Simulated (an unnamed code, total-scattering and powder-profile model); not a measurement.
## Reading a pair distribution function

The sample is crystalline Zn7Sn. Simulated PDF in the usual small-box form: Gaussian pair peaks weighted by bi bj/⟨b⟩² (atomic numbers for X-rays), the baseline −4πρ₀r, resolution damping and a Fourier cut at Qmax. Settings: X-ray weights (bi = Z), Uiso Sn 0.0064, Zn 0.0065 Å², Qmax 20 Å⁻¹, Qdamp 0.02 Å⁻¹, Qbroad 0.01 Å⁻¹, δ₂ 2 Å², r up to 10.0 Å.

r in Å, G in Å⁻²: 0.90 -0.6, 1.05 -1.0, 1.20 -0.8, 1.35 -1.3, 1.50 -1.0, 1.65 -1.6, 1.80 -1.2, 1.95 -1.9, 2.10 -1.3, 2.25 -2.2, 2.40 -1.4, 2.55 -2.3, 2.70 6.8, 2.85 13.4, 3.00 1.2, 3.15 -2.6, 3.30 -2.5, 3.45 -2.9, 3.60 -2.7, 3.75 -2.7, 3.90 1.1, 4.05 1.4, 4.20 -2.5, 4.35 -3.5, 4.50 -3.4, 4.65 -2.0, 4.80 9.5, 4.95 11.0, 5.10 -1.8, 5.25 -3.7, 5.40 -3.9, 5.55 1.7, 5.70 2.1, 5.85 -3.1, 6.00 -4.6, 6.15 0.6, 6.30 8.1, 6.45 1.1, 6.60 -5.1, 6.75 -3.4, 6.90 -1.8, 7.05 -3.3, 7.20 -4.5, 7.35 8.6, 7.50 14.9, 7.65 -0.5, 7.80 -5.1, 7.95 -3.6, 8.10 -4.7, 8.25 -3.7, 8.40 6.2, 8.55 4.2, 8.70 -4.1, 8.85 1.1, 9.00 0.0, 9.15 -4.1, 9.30 0.6, 9.45 -0.9, 9.60 -4.0, 9.75 1.5, 9.90 -2.0

Q: Which pairs make the first peaks, at what distances and how many?

| maximum (Å) | G (Å⁻²) | heaviest pairs near it |
| --- | --- | --- |
| 2.82 | 14.0 | Zn–Zn 2.820 Å, 10.3 per Zn on average; Sn–Zn 2.820 Å, 12 per Sn on average |
| 3.98 | 2.1 | Zn–Zn 3.988 Å, 5.1 per Zn on average; Sn–Zn 3.988 Å, 6 per Sn on average |

Weights bi bj/⟨b⟩² an atom pair: Sn–Sn 2.37, Sn–Zn 1.42, Zn–Zn 0.85.

Below the shortest distance G follows −4πρ₀r with ρ₀ = 0.0631 Å⁻³, a slope of -0.793 Å⁻³. The cut at Qmax adds ripples of period 2π/Qmax = 0.31 Å.

The structure:

Space group Fm-3m (no. 225), a = 7.9753 Å.

```csv
site,atom,x,y,z
4a,Sn,0,0,0
4b,Zn,1/2,0,0
24d,Zn,0,3/4,3/4
```

A made-up structure: cell and coordinates come from a PBEsol relaxation of a made-up starting structure.

Measured cost: 5.4 s on 4 threads of Intel Xeon Platinum 8581C at 2.10GHz (Emerald Rapids), shared host (unnamed code, cell relaxation, PBEsol, Zn7Sn, 8 atoms, k-mesh 6×6×6, cutoff 420 eV).

[Logs are printed without paths, hosts, clocks, repeated set-up lines and the standing remarks that a program may print on its own settings, such as how far it seeks lower states.]

[A formula made up here can match a known compound.]
